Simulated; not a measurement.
**SnSeS (1T monolayer (Janus)): the gap up the ladder of methods**

Wanted: a ladder of band gaps for SnSeS (1T monolayer (Janus)), cheapest first.

Method: density functionals, hybrids and G0W0, plane waves, PAW.

### 1. The structure

The cell holds 3 atoms: 1 Sn, 1 S and 1 Se. Its edges and angles: a = 3.788 Å, b = 3.788 Å, c = 29.300 Å, α = 90.0°, β = 90.0°, γ = 120.0°. Vacuum lies along c.

Coordinates:

```cif
data_structure
_symmetry_space_group_name_H-M 'P 1'
_symmetry_Int_Tables_number 1
_cell_length_a 3.7883
_cell_length_b 3.7883
_cell_length_c 29.3000
_cell_angle_alpha 90.000
_cell_angle_beta 90.000
_cell_angle_gamma 120.000
_cell_volume 364.16
loop_
_atom_site_label
_atom_site_type_symbol
_atom_site_fract_x
_atom_site_fract_y
_atom_site_fract_z
_atom_site_occupancy
Sn1 Sn 0.00000 0.00000 0.50267 1
S2 S 0.33333 0.66667 0.55238 1
Se3 Se 0.66667 0.33333 0.44762 1
```

The structure was relaxed with PBE. The runs that relaxed it are not among those shown. The Coulomb interaction is cut off across the vacuum.

### 2. PBE on the 6×6×1 mesh

Levels along a band path, at the cheap level, show where the edges lie and whether the meshes to come will hold them.

This step: DFT, PBE, plane waves, PAW; PAW set soft_1.

Input file input.yaml:

```yaml
crystal:
  lattice:
    - [3.7883324457, 0.0, 0.0]
    - [-1.8941662229, 3.280792136, 0.0]
    - [0.0, 0.0, 29.3]
  atoms:
    - { symbol: Sn, position: [0.0, 0.0, 0.5026720531] }
    - { symbol: S, position: [0.3333333333, 0.6666666667, 0.5523797942] }
    - { symbol: Se, position: [0.6666666667, 0.3333333333, 0.4476202058] }
  periodic: [true, true, false]
kpoints:
  mp_grid: { grid: [6, 6, 1] }
  band_path:
    path:
      - [0, 0, 0]
      - [0.5, 0, 0]
      - [0.3333333333333, 0.3333333333333, 0]
      - [0, 0, 0]
    npoints: 10
hamiltonian:
  xc: pbe
  pseudopotentials: { kind: paw, paw: { folder: soft_1 } }
scf:
  occupations: { method: fermi_dirac, width: 0.02 }
  n_extra_bands: 5
output:
  eigenvalues: true
  forces: true
  stress: true
  write_density: true
  write_potential: true
  elf: true
  volumetric_format: npy
```

Launch:

```bash
$ dft run input.yaml --threads 8 --pin off --max-ram 17510MiB --backend cpu --events-out ev --progress --plain --runs-dir out
```

Numbers of over 12 decimals in the logs are rounded to 6 here.

The log of the run:

```text
scf.n_extra_bands = 5 over 18 filled bands (N_el = 36.0): the run solves 23 bands
Engine: dft, aarch64-unknown-linux-gnu
Pseudopotentials: kind: paw
Pseudopotential: Sn, paw, valence charge 14, recommended cutoff 420 eV (normal), soft_1/Sn.paw
Pseudopotential: S, paw, valence charge 6, recommended cutoff 420 eV (normal), soft_1/S.paw
Pseudopotential: Se, paw, valence charge 16, recommended cutoff 420 eV (normal), soft_1/Se.paw
Functional definition: PBE
  parameter kappa = 0.804
  parameter beta = 0.066725
  exchange = pbe_x(kappa = kappa, mu = beta*pi^2/3)
  correlation = pbe_c(beta = beta)
Crystal: 3 atoms, lattice volume = 364.162 Å³
Basis set: ecut = 420 eV, 7093 PW (Γ), exchange–correlation on 54×54×400 points (8 copies of the dense FFT grid, shifted against one another)
Bands: 23, of which v1, the nominal top of the filled ones, is band 18 counted from 1 (17 counted from 0)
Symmetry: 6 space group operations
Space group: P3m1 (ITA 156), of the structure as read, at distance tolerance 7.1e-5 Å
k-points: 7 of 36 (time reversal used)
Non-local potential: Sn, projectors of the file, l = 0: 2, l = 1: 2, l = 2: 2, l = 3: 1
Non-local potential: S, projectors of the file, l = 0: 2, l = 1: 2, l = 2: 1
Non-local potential: Se, projectors of the file, l = 0: 2, l = 1: 2, l = 2: 3, l = 3: 1
PAW form: soft (Blöchl's): semilocal exchange-correlation on the pseudo side does not see the compensation charge
PAW one-centre angular grid: Sn, 590 points (default); XC on 64 Gauss nodes
PAW one-centre angular grid: S, 110 points (default); XC on 64 Gauss nodes
PAW one-centre angular grid: Se, 590 points (default); XC on 64 Gauss nodes
Initial density: superposition of atomic densities (neutral atoms: chi_scale 0, normalization atom)
Initial wavefunctions: pseudopotential atomic-orbital guess
Functional: x = pbe(κ = 0.804, μ = 0.219515), c = pbe(β = 0.066725)
SCF iter   1: F=—  HF=-12396.885774 eV  |F-HF|=—  |Δ(HF+E_count)|=         —  Δρ=1.61e-2  dr2=1.56e0  ethr=3.10e-3  ⟨swp⟩=16.3  Hψ=1443  notcnv=0
preconditioner: auto → none  [insulator: Δε(μ)=1.218 eV  Ē_g=15.707 eV  σ=0.020 eV  W_gap=1.00  n_scr=16 (ndim 8)  ℏωp=9.9 eV  f_vac=0.763  D(μ)=0.00/eV (n_scr^D=0)  ε∞_Penn≈1.4]
SCF iter   2: F=—  HF=-12396.639117 eV  |F-HF|=—  |Δ(HF+E_count)|=   2.47e-1  Δρ=9.25e-3  dr2=1.26e0  ethr=3.10e-3  ⟨swp⟩=5.1  Hψ=441  notcnv=0  defer=7
SCF iter   3: F=—  HF=-12396.716999 eV  |F-HF|=—  |Δ(HF+E_count)|=   7.79e-2  Δρ=8.13e-3  dr2=2.35e0  ethr=3.10e-3  ⟨swp⟩=4.7  Hψ=298  notcnv=0  defer=6
SCF iter   4: F=—  HF=-12396.480234 eV  |F-HF|=—  |Δ(HF+E_count)|=   2.37e-1  Δρ=3.83e-3  dr2=1.14e-1  ethr=3.10e-3  ⟨swp⟩=3.7  Hψ=245  notcnv=0  defer=6
SCF iter   5: F=—  HF=-12396.469429 eV  |F-HF|=—  |Δ(HF+E_count)|=   1.08e-2  Δρ=1.68e-3  dr2=8.49e-3  ethr=3.16e-4  ⟨swp⟩=3.9  Hψ=300  notcnv=0  defer=6
SCF iter   6: F=—  HF=-12396.469991 eV  |F-HF|=—  |Δ(HF+E_count)|=   5.63e-4  Δρ=3.51e-4  dr2=5.08e-4  ethr=2.36e-5  ⟨swp⟩=3.3  Hψ=304  notcnv=0  defer=6
SCF iter   7: F=—  HF=-12396.470041 eV  |F-HF|=—  |Δ(HF+E_count)|=   4.92e-5  Δρ=7.50e-5  dr2=2.70e-5  ethr=1.41e-6  ⟨swp⟩=3.1  Hψ=258  notcnv=0  defer=6
SCF iter   8: F=—  HF=-12396.470002 eV  |F-HF|=—  |Δ(HF+E_count)|=   3.83e-5  Δρ=2.60e-5  dr2=4.24e-6  ethr=7.50e-8  ⟨swp⟩=3.3  Hψ=347  notcnv=0  defer=6
SCF iter   9: F=—  HF=-12396.470002 eV  |F-HF|=—  |Δ(HF+E_count)|=   4.08e-7  Δρ=9.63e-6  dr2=4.50e-7  ethr=1.18e-8  ⟨swp⟩=2.9  Hψ=292  notcnv=0  defer=6
SCF iter  10: F=-12396.470002 eV  HF=-12396.470002 eV  |F-HF|=4.28e-8  |Δ(HF+E_count)|=   9.60e-8  Δρ=2.73e-6  dr2=5.19e-8  ethr=2.78e-10  ⟨swp⟩=25.4  Hψ=1755  notcnv=0
SCF 1 converged in 10 iterations: F = -12396.470002 eV  dr2 = 5.19e-8
[...]
NSCF: frozen V_eff on 31 k-points
SCF converged after 10 iterations
Free energy (F): -12396.470002 eV
Harris-Foulkes:  -12396.470002 eV  (|F-HF|=4.28e-8)
Internal energy: -12396.470002 eV  (E = F + TS)
E sigma→0 (E₀):  -12396.470002 eV
Fermi energy:    -5.768610 eV
--- Per-component energies (eV) ---
  E_band       = -979.896990
  E_kinetic    = 382.990753
  E_local      = -59618.023066  (includes V_loc(G=0)·N_el)
  E_nonlocal   = -174.887020
  E_hartree    = 29602.954227
  E_xc         = -298.188118
  E_vxc        = -251.234754  (∫ρ·V_xc dr)
  E_paw        = -7110.303987  (= ΣΔE_a)
  E_vpaw       = -524.629829  (= ΣTr[D̂ρ^β])
  E_aug_tail   = -0.000088  (compensation charges beyond the density's cutoff)
  E_ewald      = 24818.987297
  E_smearing   = -0.000000  (= −TS)
  E_closure    = 0.000000  (closes the sum)
  Σ components = -12396.470002   (vs F -12396.470002, Δ=0.00e0)
--- Forces (eV/Å), atoms counted from 1 ---
  atom   1  Sn    -0.00000000    -0.00000000     0.00096468
  atom   2  S      0.00000000     0.00000000    -0.00148118
  atom   3  Se     0.00000000    -0.00000000     0.00052967
  max |Σ_I F_I| component: 1.32e-5 eV/Å
--- 2D stress c σ (N/m, compression-positive) ---
       -0.002781       0.000000       0.000000
        0.000000      -0.002781       0.000000
        0.000000       0.000000       0.000000
  P = ½ c Tr σ = -0.0028 N/m
--- Band table (eV; the first three rows and the last of 7) ---
  k-point 0: bands = [... 14 lower, -7.1457, -7.1457, -6.2524, -6.2524, -4.5988, -2.9804, -1.4559, -1.4559, ... 1 higher]
  k-point 1: bands = [... 14 lower, -7.6411, -7.4674, -7.1672, -6.3102, -3.9810, -2.2162, -1.1833 (-1.1833°), -0.9099, ... 1 higher]
  k-point 2: bands = [... 14 lower, -8.4407, -8.3477, -6.9789, -6.5292, -4.7787, -1.9089, -0.5746 (-0.5746°), -0.3195, ... 1 higher]
  k-point 6: bands = [... 14 lower, -9.7748, -9.4854, -7.1600, -7.0216, -4.2243, -0.7617, -0.6465, 0.4700, ... 1 higher]
  ° read free of the cell's end (the report's vacuum.weakly_bound_levels)
```

It took 3 s on 8 threads of Arm Neoverse V1, shared host; peak memory 0.79 GiB; 21 s of CPU time.

This step gave:

| Quantity | Value |
| --- | --- |
| filled bands | 18 |
| gap | 0.9725 eV |
| valence top at | Γ |
| conduction bottom at | M |
| least direct gap | 1.365 eV |
| cell height | 29.30 Å |
| thickness between outer atoms | 3.069 Å |
| ionisation potential (top face) | 6.422 eV |
| electron affinity (top face) | 5.449 eV |

The gap is indirect, with the least direct gap 0.39 eV higher.

### 3. PBE+SOC on the 9×9×1 mesh

Spin-orbit coupling can split or shift the edges; a non-collinear run measures by how much.

This step: DFT, PBE with spin-orbit coupling, plane waves, PAW; PAW set soft_1.

input.yaml, as its differences from that of step 2:

```diff
@@ -11,3 +11,3 @@
 kpoints:
-  mp_grid: { grid: [6, 6, 1] }
+  mp_grid: { grid: [9, 9, 1] }
   band_path:
@@ -21,6 +21,9 @@
   xc: pbe
-  pseudopotentials: { kind: paw, paw: { folder: soft_1 } }
+  pseudopotentials: { kind: paw_fr, paw: { folder: soft_1 } }
 scf:
   occupations: { method: fermi_dirac, width: 0.02 }
-  n_extra_bands: 5
+  n_extra_bands: 10
+magnetization:
+  noncollinear: true
+  spin_orbit: true
 output:
```

The log of the run:

```text
[...]
non-collinear run that drives no moment, with spin-orbit: no starting moment large enough to seed its density (crystal.atoms[].spin), no starting occupations that ask for one, no magnetisation constraint and no magnetic field, so the semilocal B_xc is pinned to zero
Crystal: 3 atoms, lattice volume = 364.162 Å³
Basis set: ecut = 420 eV, 7093 PW (Γ), exchange–correlation on 54×54×400 points (8 copies of the dense FFT grid, shifted against one another)
Bands: 46, of which v1, the nominal top of the filled ones, is band 36 counted from 1 (35 counted from 0)
Symmetry: 6 space group operations + 6 with time reversal
[...]
k-points: 12 of 81 (time reversal used)
Projection manifold: j_resolved (fully-relativistic pseudo-atomic orbitals)
[...]
--- Forces (eV/Å), atoms counted from 1 ---
  atom   1  Sn    -0.00000000    -0.00000000     0.01259525
  atom   2  S      0.00000000     0.00000000     0.00008465
  atom   3  Se    -0.00000000    -0.00000000    -0.01272396
  max |Σ_I F_I| component: 4.41e-5 eV/Å
--- 2D stress c σ (N/m, compression-positive) ---
       -0.047893       0.000000       0.000000
        0.000000      -0.047893       0.000000
        0.000000       0.000000       0.000000
  P = ½ c Tr σ = -0.0479 N/m
--- Band table (eV; the first three rows and the last of 12) ---
  k-point 0: bands = [... 32 lower, -6.3876, -6.3876, -6.1181, -6.1181, -4.5901, -4.5901, -3.0246, -3.0246, ... 6 higher]
  k-point 1: bands = [... 32 lower, -6.9501, -6.8954, -6.2600, -6.2497, -4.1391, -4.0797, -2.4691, -2.4109, ... 6 higher]
  k-point 2: bands = [... 32 lower, -7.1121, -7.0990, -6.3740, -6.3685, -4.1634, -4.1166, -2.1345, -2.0679, ... 6 higher]
  k-point 11: bands = [... 32 lower, -7.2274, -7.1203, -7.0248, -7.0053, -4.2593, -4.1864, -0.8823, -0.7642, ... 6 higher]
  ° read free of the cell's end (the report's vacuum.weakly_bound_levels)
[key lines of the parts left out:]
SCF converged after 9 iterations
Magnetization: |M| = 0.0000 μB,  M = (+0.0000, +0.0000, +0.0000) μB
Free energy (F): -12398.786932 eV
Fermi energy:    -5.685253 eV
```

It took 27 s on 8 threads; peak memory 2.4 GiB; 3.4 min of CPU time.

This step gave:

| Item | Value |
| --- | --- |
| filled bands | 36 |
| gap | 0.8445 eV |
| valence top at | Γ |
| conduction bottom at | M |
| least direct gap | 1.357 eV |
| cell height | 29.30 Å |
| thickness between outer atoms | 3.069 Å |
| ionisation potential (top face) | 6.290 eV |
| electron affinity (top face) | 5.446 eV |

The gap stands −0.13 eV against PBE.

### 4. r2SCAN on the 9×9×1 mesh

r2SCAN sits between gradient functionals and hybrids in what it does to gaps, at little more than semilocal cost.

This step: DFT, r2SCAN, plane waves, PAW; PAW set soft_1.

Input file input.yaml:

```yaml
crystal:
  lattice:
    - [3.7883324457, 0.0, 0.0]
    - [-1.8941662229, 3.280792136, 0.0]
    - [0.0, 0.0, 29.3]
  atoms:
    - { symbol: Sn, position: [0.0, 0.0, 0.5026720531] }
    - { symbol: S, position: [0.3333333333, 0.6666666667, 0.5523797942] }
    - { symbol: Se, position: [0.6666666667, 0.3333333333, 0.4476202058] }
  periodic: [true, true, false]
kpoints:
  mp_grid: { grid: [9, 9, 1] }
  band_path:
    path: [[0.0, 0.0, 0.0], [0.5, 0.0, 0.0], [0.3333333333, 0.3333333333, 0.0]]
    npoints: 1
hamiltonian:
  xc: r2scan
  pseudopotentials: { kind: paw, paw: { folder: soft_1 } }
scf:
  occupations: { method: fixed }
  n_extra_bands: 5
output:
  eigenvalues: true
  forces: true
  stress: true
```

The log of the run:

```text
[...]
Crystal: 3 atoms, lattice volume = 364.162 Å³
Basis set: ecut = 500 eV, 9107 PW (Γ), exchange–correlation on 120×120×864 points (64 copies of the dense FFT grid, shifted against one another)
Bands: 23, of which v1, the nominal top of the filled ones, is band 18 counted from 1 (17 counted from 0)
Symmetry: 6 space group operations
[...]
k-point 1: bands = [... 14 lower, -7.7596, -7.5948, -7.2330, -6.5904, -4.0579, -2.1890, -1.3946 (-1.3947°), -1.0709, ... 1 higher]
  k-point 2: bands = [... 14 lower, -8.2739, -8.2611, -7.4403, -6.6993, -4.1303, -1.8419, -0.5028 (-0.5028°), -0.4849, ... 1 higher]
  k-point 11: bands = [... 14 lower, -10.1583, -9.8880, -7.4955, -7.3593, -4.2287, -0.5390, -0.4284, 0.7075, ... 1 higher]
  ° read free of the cell's end (the report's vacuum.weakly_bound_levels)
[key lines of the parts left out:]
SCF converged after 11 iterations
Free energy (F): -12423.927514 eV
Fermi energy:    -6.574986 eV
P = ½ c Tr σ = -1.2625 N/m
```

Elapsed: 6.2 s, on 8 threads; peak memory 1.5 GiB; 45 s of CPU time.

This step gave:

- gap: 1.267 eV
- valence top at: Γ
- conduction bottom at: M
- least direct gap: 1.666 eV
- ionisation potential (top face): 6.730 eV
- electron affinity (top face): 5.463 eV

The gap stands +0.29 eV against PBE.

### 5. HSE06 on the 6×6×1 mesh

The screened hybrid is the usual rung above semilocal functionals: a quarter of exact exchange, cut off beyond a few ångström.

This step: DFT, HSE06, plane waves, PAW; PAW set soft_1.

input.yaml, as its differences from that of step 4:

```diff
@@ -11,3 +11,3 @@
 kpoints:
-  mp_grid: { grid: [9, 9, 1] }
+  mp_grid: { grid: [6, 6, 1] }
   band_path:
@@ -16,3 +16,3 @@
 hamiltonian:
-  xc: r2scan
+  xc: hse06
   pseudopotentials: { kind: paw, paw: { folder: soft_1 } }
@@ -21,5 +21,8 @@
   n_extra_bands: 5
+  convergence: { dr2_threshold: 1.0e-10 }
 output:
   eigenvalues: true
-  forces: true
-  stress: true
+  write_density: true
+  write_potential: true
+  elf: true
+  volumetric_format: npy
```

The log of the run:

```text
[...]
davidson cushion auto → on  (no smearing: the cushion is to keep the highest requested band from converging to the state above it; pin scf.eigensolver.cushion to override)
Crystal: 3 atoms, lattice volume = 364.162 Å³
Basis set: ecut = 420 eV, 7093 PW (Γ)
Bands: 23, of which v1, the nominal top of the filled ones, is band 18 counted from 1 (17 counted from 0)
Symmetry: 6 space group operations
[...]
k-points: 7 of 36 (time reversal used)
[...]
k-point 0: bands = [... 14 lower, -7.8204, -7.8204, -6.8119, -6.8119, -4.3805, -2.7045, -1.0628, -1.0628, ... 1 higher]
  k-point 1: bands = [... 14 lower, -8.3580, -8.1358, -7.8649, -6.8747, -3.7325, -1.9008, -0.8131, -0.4624, ... 1 higher]
  k-point 2: bands = [... 14 lower, -9.2486, -9.1311, -7.6732, -7.1179, -4.5998, -1.5707, -0.2296, 0.1835, ... 1 higher]
  k-point 6: bands = [... 14 lower, -10.7096, -10.3717, -7.8672, -7.6779, -3.9778, -0.3620, -0.2115, 1.0420, ... 1 higher]
  the weakly bound empty levels are not read free of the cell's end (exact_exchange)
[key lines of the parts left out:]
Free energy (F): -12402.605573 eV
Fermi energy:    -6.811863 eV
```

Run time: 44 s. Hardware: 8 threads; peak memory 5.3 GiB; 5.3 min of CPU time.

Numbers from this step:

```yaml
gap: 1.668 eV
valence_top_at: Γ
conduction_bottom_at: M
least_direct_gap: 2.104 eV
ionisation_potential_top_face: 6.977 eV
electron_affinity_top_face: 5.310 eV
```

The gap stands +0.70 eV against PBE.

### 6. PBE0 on the 6×6×1 mesh

PBE0 keeps its quarter of exact exchange at all distances, which suits crystals with ε∞ near 4 best.

This step: DFT, PBE0, plane waves, PAW; PAW set soft_1.

input.yaml, as its differences from that of step 5:

```diff
@@ -16,3 +16,3 @@
 hamiltonian:
-  xc: hse06
+  xc: pbe0
   pseudopotentials: { kind: paw, paw: { folder: soft_1 } }
@@ -21,8 +21,3 @@
   n_extra_bands: 5
-  convergence: { dr2_threshold: 1.0e-10 }
 output:
   eigenvalues: true
-  write_density: true
-  write_potential: true
-  elf: true
-  volumetric_format: npy
```

The log of the run:

```text
[...]
Crystal: 3 atoms, lattice volume = 364.162 Å³
Basis set: ecut = 420 eV, 7093 PW (Γ)
Bands: 23, of which v1, the nominal top of the filled ones, is band 18 counted from 1 (17 counted from 0)
Symmetry: 6 space group operations
[...]
k-points: 7 of 36 (time reversal used)
[...]
k-point 0: bands = [... 14 lower, -8.1826, -8.1826, -7.1574, -7.1574, -4.0691, -2.3787, -0.6999, -0.6999, ... 1 higher]
  k-point 1: bands = [... 14 lower, -8.7282, -8.5103, -8.2453, -7.2226, -3.3922, -1.5608, -0.4657, -0.0901, ... 1 higher]
  k-point 2: bands = [... 14 lower, -9.6450, -9.5092, -8.0499, -7.4747, -4.2616, -1.2241, 0.1261, 0.5632, ... 1 higher]
  k-point 6: bands = [... 14 lower, -11.1251, -10.7752, -8.2473, -8.0500, -3.6162, 0.0041, 0.1577, 1.4276, ... 1 higher]
  the weakly bound empty levels are not read free of the cell's end (exact_exchange)
[key lines of the parts left out:]
Free energy (F): -12401.980119 eV
Fermi energy:    -7.157404 eV
```

Run time: 44 s. Hardware: 8 threads; peak memory 5.3 GiB.

This step gave:

| Item | Value |
| --- | --- |
| gap | 2.346 eV |
| valence top at | Γ |
| conduction bottom at | M |
| least direct gap | 2.794 eV |
| ionisation potential (top face) | 7.326 eV |
| electron affinity (top face) | 4.980 eV |

The gap stands +1.37 eV against PBE.

[end of part 1 of 2]

[Paths, hosts, dates, memory and timing lines, banners, echoed tables and standing remarks are left out of the program output.]

[Logs are printed without paths, hosts, clocks, repeated set-up lines and the standing remarks that a program may print on its own settings, such as how far it seeks lower states.]

[Runs of the session that timed out or met a known fault of the program may be left out.]

[Cells called generated may have been cut or substituted from an entry of the Crystallography Open Database or the Materials Project.]

[Hosts, paths, dates, database ids (printed as entryN), source tags and the programs' standing remarks are cut or masked in the printed files.]
